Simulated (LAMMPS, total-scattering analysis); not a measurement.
# Bridging oxygens and Qⁿ classes in the glass 67 SiO₂ – 21 K₂O – 12 TiO₂, counted from composition

## What is wanted

Viscosity, chemical durability and the ease of potassium ion exchange in a titanosilicate glass all depend on how well its silicate network holds together. This memo estimates three things from the batch composition: how many oxygens link two SiO₄ tetrahedra, how many links a tetrahedron has on average, and how the tetrahedra divide into classes Qⁿ, where n is the number of bridging corners. A simulated melt-quench serves as the test.

## The model

Each of the $T$ silicon atoms is taken to have four oxygen neighbours, which gives $4T$ Si–O bonds. Potassium and titanium are booked as modifiers, so their bonds are not counted. If every oxygen binds either two silicons (bridging, BO) or one (non-bridging, NBO), then

$$N_{BO}+N_{NBO}=N_O,\qquad 2N_{BO}+N_{NBO}=4T,$$

and therefore

$$N_{NBO}=2N_O-4T,\qquad \bar n=4-\frac{N_{NBO}}{T}.$$

The second assumption can be relaxed. Let $N_k$ be the number of oxygens bound to $k$ silicons. Counting atoms and bonds as before gives

$$N_1+2N_0-N_3=2N_O-4T.$$

The composition fixes only this combination. The shares of free oxygens ($k=0$) and triclusters ($k=3$) must come from elsewhere, here from the simulation.

| quantity | symbol | value | unit | origin |
| --- | --- | --- | --- | --- |
| atoms of Si in the cell | $N_{Si}$ | 134 | – | from the composition of the simulated cell |
| atoms of O in the cell | $N_{O}$ | 358 | – | from the composition of the simulated cell |
| share of free oxygens | $f_0$ | 3.9 | % | computed [1] |
| share of oxygens with three formers | $f_3$ | 0 | % | computed [1] |

[1] Computed: LAMMPS, classical molecular dynamics, Morse and Coulomb pair potential with partial charges (Pedone and co-workers, 2006).

## Oxygens and connectivity

With $T=N_{Si}=134$,

$$N_{NBO}=2\times358-4\times134=180,\qquad N_{BO}=358-180=178.$$

The non-bridging share and the mean number of bridges are

$$f_{NBO}=100\times\frac{180}{358}=50.3\ \%,$$

$$\frac{N_{NBO}}{T}=\frac{180}{134}=1.34,\qquad \bar n=4-1.34=2.66.$$

The simulation is a classical molecular-dynamics melt-quench with a fitted pair potential. Atoms count as bonded when they lie closer than the first minimum of their pair distribution function.

Oxygens by number of formers bound, simulated glass (computed: LAMMPS, classical molecular dynamics, Morse and Coulomb pair potential with partial charges (Pedone and co-workers, 2006)):

| formers bound | share (%) |
| --- | --- |
| 0 | 3.90 |
| 1 | 42.2 |
| 2 | 53.9 |
| 3 or more | 0 |

Dividing the relaxed bond count by $N_O$ and inserting the free-oxygen and tricluster shares gives the corrected non-bridging share:

$$f_1'=f_{NBO}-2f_0+f_3=50.3-2\times3.9+0=42.5\ \%.$$

## Rigidity

An atom with $r\ge2$ bonds carries $r/2$ stretching and $2r-3$ bending constraints: 7 for silicon and 2 for a bridging oxygen. A non-bridging oxygen has one network bond and no angle, hence ½. Per network atom,

$$n_c=\frac{7\times134+2\times178+180/2}{134+358}=\frac{1294+90}{492}=2.81.$$

The rigidity threshold is 3, but the margin is too small to call the network floppy. The Si–O–Si angle is soft, and dropping its constraint would lower $n_c$ by about 0.4. Bonds to titanium, left out here, act in the opposite direction.

## Spread over the classes

If each corner bridges independently with probability $p=\bar n/4=2.66/4=0.665$, the classes follow the binomial law, and

$$Q^3_{rand}=4p^3(1-p)=4\times0.665^3\times0.335=39.4\ \%.$$

If non-bridging oxygens instead avoid sharing a tetrahedron, only Q² and Q³ occur. The mean then requires

$$Q^3_{bin}=\bar n-2=2.66-2=66.0\ \%.$$

Qⁿ classes over all tetrahedra, simulated glass (computed: LAMMPS, classical molecular dynamics, Morse and Coulomb pair potential with partial charges (Pedone and co-workers, 2006)):

| n | share (%) |
| --- | --- |
| 0 | 0.800 |
| 1 | 3.80 |
| 2 | 29.3 |
| 3 | 39.8 |
| 4 | 26.3 |

| quantity | model | reference value | unit | model less reference |
| --- | --- | --- | --- | --- |
| share of non-bridging oxygens | 50.3 | 42.2 (a) | % | +8.10 |
| the same with free oxygens and triclusters counted | 42.5 | 42.2 (a) | % | +0.30 |
| mean number of bridges | 2.66 | 2.87 (a) | – | −0.21 |
| share of Q3, random model | 39.4 | 39.8 (a) | % | −0.40 |
| share of Q3, two-class model | 66.0 | 39.8 (a) | % | +26.2 |

(a) Full calculation, as in [1].

## What the comparison shows

The plain count puts the non-bridging share 8.1 percentage points too high, and free oxygens explain the miss. Each one takes the place of a non-bridging oxygen and lets a second become bridging. The mean number of bridges therefore rises by $2N_0/T$, about 0.2, which is the whole shortfall in $\bar n$.

The corrected share agrees with the simulation to about one oxygen atom in the cell. This is a check of the bookkeeping, not an independent prediction, because $f_0$ comes from the same run. It does support the assumption of fourfold silicon: nearly every silicon in the simulation has four oxygen neighbours, and about one atom with a fifth accounts for the remaining difference.

The random model agrees with the simulated Q³ share within the scatter of about 4 points expected for 134 tetrahedra. Q³ is a blunt test of connectivity, however: $4p^3(1-p)$ has a flat maximum at $p=3/4$, so using the simulated $\bar n$ would change it by only about 2 points.

The two-class model fails for the simulated glass. It allows no Q⁴, yet about a quarter of the tetrahedra are Q⁴. The higher simulated $\bar n$ would push its Q³ share further from the reference.

This verdict should not be carried over unchanged to a cast glass. Simulated quenches are extremely fast and freeze in the disorder of a hot melt. Slowly cooled alkali silicates usually have a narrower spread, especially with large ions such as potassium, so the real Q³ share probably lies above the random value.

## Answer and its doubt

About half the oxygens can bridge two SiO₄ tetrahedra. For the silicate network alone, $\bar n$ of 2.7 to 2.9 is a sound working range, with Q³ the largest class and substantial Q² and Q⁴ beside it in the simulated glass. The simulation bears out the bond counting once free oxygens are admitted.

The larger doubt is the role of titanium. Every oxygen beyond two per silicon creates two non-bridging oxygens in the plain count. Twelve TiO₂ units bring two such oxygens each, and twenty-one K₂O units bring one each, so slightly more than half of the counted non-bridging oxygens are due to titania. In the simulation titanium has mostly four or five oxygen neighbours, far more bonds than the few free oxygens can take up, so many oxygens bound to silicon also link to titanium. If these links are counted, the whole network is better connected than $\bar n$ suggests.

## What would improve the number

- Titanium K-edge absorption would give the coordination of Ti and show how far it acts as a former.
- Oxygen-17 NMR could help distinguish Si–O–Ti links from oxygens beside potassium.
- Silicon-29 NMR would test the Qⁿ spread in the cast glass, provided the shifts caused by Ti neighbours are allowed for.
- Several slower quenches of a larger cell, analysed with Ti both as modifier and as former, would reduce the scatter and show the effect of cooling rate.

## Range of validity

The plain count requires fourfold silicon, few free oxygens or triclusters, and $2T\le N_O\le4T$. Above the upper limit, free oxygens are unavoidable. Within it, strongly binding cations such as titanium can still produce them, and the relaxed bond count takes over. At high pressure silicon gains fifth and sixth neighbours, and $4T$ must be replaced by the actual number of Si–O bonds.

Temperature does not enter the bond count while these conditions hold, but it does affect the classes: a hotter melt or faster quench favours the random spread, and slow cooling a narrower one. The expression $Q^3_{bin}=\bar n-2$ applies only for $2\le\bar n\le3$; between 3 and 4 the two classes are Q³ and Q⁴, and the Q³ share becomes $4-\bar n$.

Measured cost of a run of the study that this comes from (LAMMPS, dynamics of 20869 steps in all, K42Ti12Si67O179, 600 atoms): 47 s on 1 thread of AMD EPYC 9R45 (Zen 5), shared host.
